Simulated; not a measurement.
# Interface layers in TaN/MgO/TaN, part 4 of 7

What does a monolayer at the interface do to tunnelling in TaN/MgO/TaN? Both electrodes are TaN rock salt(001); the barrier is MgO rock salt(001) (non-polar). In the first transport cell, after relaxation, the nearest pair of electrode and barrier is N–Mg at 2.09 Å, along the normal, at the lower face and N–Mg at 2.09 Å, along the normal, at the upper one. Added layers are forced onto the same net, whatever their own spacing. All share a net of side 3.065 Å, which strains the lower electrode by -1.9 % and the barrier by +2.0 %, against typed lattice constants near PBE's. The first steps treat the bulk electrodes alone.

PBE DFT, plane waves, PAW files (the session's first sound run).

So far, transmission at the Fermi level (a spin, zone mean): step 4 (the open system: T(E), inserted clean, atomic planes in the …) 0.00720.

**5. Conductance on a fine mesh, inserted clean, atomic planes in the barrier 4**

Level of this step: PBE DFT, plane waves, PAW files; ballistic transmission by layer matching between semi-infinite leads.

The conductance needs T(E) within ten thermal energies of the Fermi level, on steps under 1.5 kT, and a finer mesh (26×26), since the current can rest on few wavevectors.

The input, input.yaml:

```yaml
crystal:
  lattice:
    - [3.065, 0.0, 0.0]
    - [0.0, 3.065, 0.0]
    - [0.0, 0.0, 73.8211909331]
  atoms:
    - { symbol: "N", position: [0.5, 0.5, 0.0948237208] }
    - { symbol: Ta, position: [0.0, 0.0, 0.0948237208] }
    - { symbol: "N", position: [0.0, 0.0, 0.1249845314] }
    - { symbol: Ta, position: [0.5, 0.5, 0.1249845314] }
    - { symbol: "N", position: [0.5, 0.5, 0.155145342] }
    - { symbol: Ta, position: [0.0, 0.0, 0.155145342] }
    - { symbol: "N", position: [0.0, 0.0, 0.1853061526] }
    - { symbol: Ta, position: [0.5, 0.5, 0.1853061526] }
    - { symbol: "N", position: [0.5, 0.5, 0.2154669632] }
    - { symbol: Ta, position: [0.0, 0.0, 0.2154669632] }
    - { symbol: "N", position: [0.0, 0.0, 0.2456277738] }
    - { symbol: Ta, position: [0.5, 0.5, 0.2456277738] }
    - { symbol: "N", position: [0.5, 0.5, 0.2757885844] }
    - { symbol: Ta, position: [0.0, 0.0, 0.2757885844] }
    - { symbol: "N", position: [0.0, 0.0, 0.305949395] }
    - { symbol: Ta, position: [0.5, 0.5, 0.305949395] }
    - { symbol: "N", position: [0.5, 0.5, 0.3361102056] }
    - { symbol: Ta, position: [0.0, 0.0, 0.3361102056] }
    - { symbol: "N", position: [0.0, 0.0, 0.3662710161] }
    - { symbol: Ta, position: [0.5, 0.5, 0.3662710161] }
    - { symbol: "N", position: [0.5, 0.5, 0.3964318267] }
    - { symbol: Ta, position: [0.0, 0.0, 0.3964318267] }
    - { symbol: "N", position: [0.0, 0.0, 0.4289284707] }
    - { symbol: Ta, position: [0.5, 0.5, 0.4250580732] }
    - { symbol: O, position: [0.5, 0.5, 0.4570714971] }
    - { symbol: Mg, position: [0.0, 0.0, 0.4573066169] }
    - { symbol: O, position: [0.0, 0.0, 0.4857627452] }
    - { symbol: Mg, position: [0.5, 0.5, 0.4857264239] }
    - { symbol: O, position: [0.5, 0.5, 0.5142372534] }
    - { symbol: Mg, position: [0.0, 0.0, 0.5142735737] }
    - { symbol: O, position: [0.0, 0.0, 0.5429285018] }
    - { symbol: Mg, position: [0.5, 0.5, 0.5426933817] }
    - { symbol: "N", position: [0.5, 0.5, 0.5710715255] }
    - { symbol: Ta, position: [0.0, 0.0, 0.5749419263] }
    - { symbol: "N", position: [0.0, 0.0, 0.6035681733] }
    - { symbol: Ta, position: [0.5, 0.5, 0.6035681733] }
    - { symbol: "N", position: [0.5, 0.5, 0.6337289839] }
    - { symbol: Ta, position: [0.0, 0.0, 0.6337289839] }
    - { symbol: "N", position: [0.0, 0.0, 0.6638897944] }
    - { symbol: Ta, position: [0.5, 0.5, 0.6638897944] }
    - { symbol: "N", position: [0.5, 0.5, 0.694050605] }
    - { symbol: Ta, position: [0.0, 0.0, 0.694050605] }
    - { symbol: "N", position: [0.0, 0.0, 0.7242114156] }
    - { symbol: Ta, position: [0.5, 0.5, 0.7242114156] }
    - { symbol: "N", position: [0.5, 0.5, 0.7543722262] }
    - { symbol: Ta, position: [0.0, 0.0, 0.7543722262] }
    - { symbol: "N", position: [0.0, 0.0, 0.7845330368] }
    - { symbol: Ta, position: [0.5, 0.5, 0.7845330368] }
    - { symbol: "N", position: [0.5, 0.5, 0.8146938474] }
    - { symbol: Ta, position: [0.0, 0.0, 0.8146938474] }
    - { symbol: "N", position: [0.0, 0.0, 0.844854658] }
    - { symbol: Ta, position: [0.5, 0.5, 0.844854658] }
    - { symbol: "N", position: [0.5, 0.5, 0.8750154686] }
    - { symbol: Ta, position: [0.0, 0.0, 0.8750154686] }
    - { symbol: "N", position: [0.0, 0.0, 0.9051762792] }
    - { symbol: Ta, position: [0.5, 0.5, 0.9051762792] }
kpoints:
  mp_grid: { grid: [10, 10, 1] }
scf:
  occupations: { method: fermi_dirac, width: 0.1 }
  max_iter: 150
hamiltonian:
  xc: pbe
output:
  transmission:
    kmesh: [26, 26]
    e_range: [-0.26, 0.27]
    de: 0.0375
    leads: [[10, 12], [44, 46]]
```

Command:

```bash
$ dft run input.yaml --threads 4 --pin off --max-ram 12288MiB --backend cpu --events-out ev --progress --plain --runs-dir out
```

Numbers of over 12 decimals in the logs are rounded to 6 here.

The log of the run:

```text
[...]
Crystal: 56 atoms, lattice volume = 693.493 Å³
Basis set: ecut = 420 eV, 13551 PW (Γ)
Bands: 304, of which v1, the nominal top of the filled ones, is band 248 counted from 1 (247 counted from 0)
Symmetry: 16 space group operations
[...]
k-points: 21 of 100
[...]
SCF iter   1: F=—  HF=-257604.243417 eV  |F-HF|=—  |Δ(HF+E_count)|=         —  Δρ=5.83e-3  dr2=2.01e1  ethr=1.77e-3  ⟨swp⟩=7.3  Hψ=28452  notcnv=0  defer=17
[...]
SCF iter  11: F=-257604.105637 eV  HF=-257604.105637 eV  |F-HF|=6.94e-8  |Δ(HF+E_count)|=   2.50e-8  Δρ=6.80e-7  dr2=7.50e-8  ethr=2.02e-11  ⟨swp⟩=10.7  Hψ=21171  notcnv=0
SCF 1 converged in 11 iterations: F = -257604.105637 eV  dr2 = 7.50e-8
[...]
transmission: 704 of 7035 steps passed
transmission: 1407 of 7035 steps passed
[...]
transmission: 7035 of 7035 steps passed
SCF converged after 11 iterations
Free energy (F): -257604.105637 eV
[...]
Internal energy: -257603.438559 eV  (E = F + TS)
E sigma→0 (E₀):  -257603.772098 eV
Entropy (-TS):   -0.667078 eV (-11.912 meV/atom)
Fermi energy:    16.713100 eV
[...]
--- Band table (eV; the first three rows and the last of 21) ---
  k-point 0: bands = [... 244 lower, 14.1668, 14.1668, 14.2968, 14.2968, 14.8052, 14.8052, 14.8053, 14.8053, ... 52 higher]
  k-point 1: bands = [... 244 lower, 14.7503, 14.7509, 14.8593, 14.8599, 14.9010, 14.9011, 14.9655, 14.9694, ... 52 higher]
  k-point 2: bands = [... 244 lower, 15.3893, 15.3893, 15.4475, 15.4483, 15.5197, 15.5197, 15.6822, 15.6822, ... 52 higher]
  k-point 20: bands = [... 244 lower, 15.7415, 15.7415, 15.7423, 15.7423, 16.6558, 16.6558, 16.6567, 16.6567, ... 52 higher]
--- Transmission ---
  basis      : 89 plane waves across, 67 finite elements along
  points     : 105, standing for a mesh of 26 x 26
  filling    : by the input's occupations and mesh, since the crystals that have channels conduct as metals do. If one of these is a semiconductor, that mesh has misplaced its level
[...]
filled         : 7.1 meV over the level at which it is neutral
    channels       : 1.829882e0 a spin
    conductance    : 1.5032e15 S/m² at 300 K; may be off by some 0.0 % by where its bands' edges are placed, 6.0 % from the k-mesh, 0.5 % from the distance to neutral
    slowest decay  : 0.0054 /Å at (0.3846, 0.3462)
[...]
filled         : 21.6 meV over the level at which it is neutral
    channels       : 1.871302e0 a spin
[...]
slowest decay  : 0.0037 /Å at (0.3846, 0.3462)
  junction   : crystal 0 to crystal 1, 18.55 to 53.88 Å
    transmission   : 6.792742e-3 a spin
    conductance    : 5.3719e12 S/m² at 300 K (5.5558e12 on every other point, 5.3672e12 on every other energy)
    error estimate : 0.1 % from the energy spacing and 99.9 % from band edges of the leads and from resonances (wavevectors taken as independent; lower de), 13.0 % from the k-mesh, 14.9 % from the steps of its leads' Hamiltonians or their offsets (lay more layers), 7.4 % from the distance to neutral
    resistance     : 1.8549e-1 Ω µm² beyond half of each lead's own
```

Wall time 9.2 min (4 threads of Arm Neoverse V1, shared host); peak memory 5.7 GiB; 29 min of CPU time.

Numbers from this step:

```
transmission at the Fermi level (a spin, zone mean) : 0.006793
channels of the lower lead                          : 1.830
channels of the upper lead                          : 1.871
ballistic conductance of the lower lead             : 1.50e15 S/m²
ballistic conductance of the upper lead             : 1.52e15 S/m²
junction conductance                                : 5.37e12 S/m²
error estimates by source, in the log's order       : 0.1, 99.9, 13, 14.9, 7.4 %
resistance-area product beyond the leads            : 0.1855 Ω um²
```

One spin. The transmission, zone mean by energy, zero at the Fermi level:

| energy (eV) | transmission, zone mean |
| --- | --- |
| -0.260 | 1.8e-4 |
| -0.223 | 4.2e-4 |
| -0.185 | 0.00241 |
| -0.147 | 0.00252 |
| -0.110 | 0.00427 |
| -0.072 | 0.00518 |
| -0.035 | 0.00560 |
| 0.003 | 0.00679 |
| 0.040 | 0.00750 |
| 0.077 | 0.00791 |
| 0.115 | 0.00827 |
| 0.152 | 0.00917 |
| 0.190 | 0.00988 |
| 0.228 | 0.0104 |
| 0.265 | 0.0110 |

One spin. The open channels, zone mean by energy, zero at the Fermi level:

```
energy (eV)  lower lead  upper lead
     -0.260        1.76        1.77
     -0.223        1.79        1.76
     -0.185        1.73        1.72
     -0.147        1.69        1.71
     -0.110        1.78        1.76
     -0.072        1.74        1.72
     -0.035        1.75        1.80
      0.003        1.83        1.87
      0.040        1.91        1.89
      0.077        1.85        1.82
      0.115        1.83        1.84
      0.152        1.84        1.89
      0.190        1.91        1.95
      0.228        1.94        1.96
      0.265        1.95        1.99
```

Transmission over k1 and k2. At 0.0025 eV from the Fermi level; zeros and values more than six decades under the largest are shown at that floor.

log10 of the mean of each cell; the least values stand at a floor. Values, 12 rows by 16 columns:
```
-4.9 -5.0 -5.3 -5.3 -5.2 -5.6 -5.7 -4.5 -4.6 -4.8 -6.0 -5.5 -5.1 -5.6 -5.2 -5.0
-5.7 -5.3 -5.3 -5.0 -5.5 -5.8 -5.9 -4.6 -4.6 -5.0 -5.9 -5.8 -5.3 -5.1 -5.2 -5.4
-5.9 -5.1 -5.2 -5.5 -5.8 -6.3 -4.4 -3.7 -3.7 -3.8 -5.5 -6.1 -5.7 -5.4 -5.0 -5.3
-5.5 -5.6 -5.8 -6.0 -6.4 -3.7 -3.1 -2.9 -2.9 -3.0 -3.2 -4.4 -6.2 -5.9 -5.7 -5.5
-5.6 -5.6 -5.8 -4.9 -3.7 -2.9 -1.8 -1.3 -1.1 -1.4 -2.2 -3.2 -4.1 -6.1 -5.7 -5.5
-5.2 -4.5 -4.5 -4.2 -3.4 -2.8 -1.2 -0.8 -0.7 -0.9 -1.6 -3.0 -3.6 -5.1 -4.4 -4.6
-5.0 -4.6 -4.6 -4.3 -3.4 -2.8 -1.4 -0.9 -0.8 -1.0 -1.8 -3.1 -3.7 -5.1 -4.5 -4.7
-5.9 -5.9 -5.8 -5.7 -4.5 -3.1 -2.4 -1.8 -1.7 -1.9 -2.8 -3.5 -5.5 -6.0 -5.9 -5.9
-5.4 -5.2 -5.6 -5.8 -6.0 -6.6 -3.5 -3.3 -3.2 -3.3 -3.9 -6.4 -5.9 -5.7 -5.4 -5.3
-6.5 -5.2 -5.1 -5.4 -5.7 -6.0 -5.1 -4.4 -4.3 -4.5 -5.7 -6.0 -5.5 -5.3 -5.0 -5.5
-5.2 -5.1 -5.3 -5.0 -5.2 -5.7 -5.8 -4.4 -4.4 -4.8 -5.9 -5.6 -5.0 -5.1 -5.2 -5.2
-4.8 -5.0 -5.5 -6.2 -5.4 -5.6 -5.7 -4.8 -5.0 -5.1 -6.1 -5.4 -5.6 -6.1 -5.3 -4.9
```
Columns: k1 (b1) from -0.5 to 0.462; rows upwards: k2 (b2) from -0.5 to 0.462.

G = 5.4e12 S/m² (1/G = 0.186 Ω µm²). Apart from band edges and resonances, the largest error estimate is 15 %, from the leads' potential steps. For edges and narrow resonances that could lie between the energies solved the program puts 100 %, while dropping every other energy moves G by 0.1 %. In the worse lead the potential repeats within 20 meV, which the program lets pass, though it still puts 15 % of error on the junction's conductance through them. By hand, Landauer's formula with T at one energy: G = (e²/h) ΣT / A = 3.874e-5 S × 0.0136 / 9.394 Å² = 5.6e12 S/m², with T summed over both spins. The printed value averages T over the Fermi window and is 0.96 times this.

(Part 4 of 7 ends here.)

[Logs are printed without paths, hosts, clocks, repeated set-up lines and the standing remarks that a program may print on its own settings, such as how far it seeks lower states.]

[Hosts, paths, dates, database ids (printed as entryN), source tags and the programs' standing remarks are cut or masked in the printed files.]
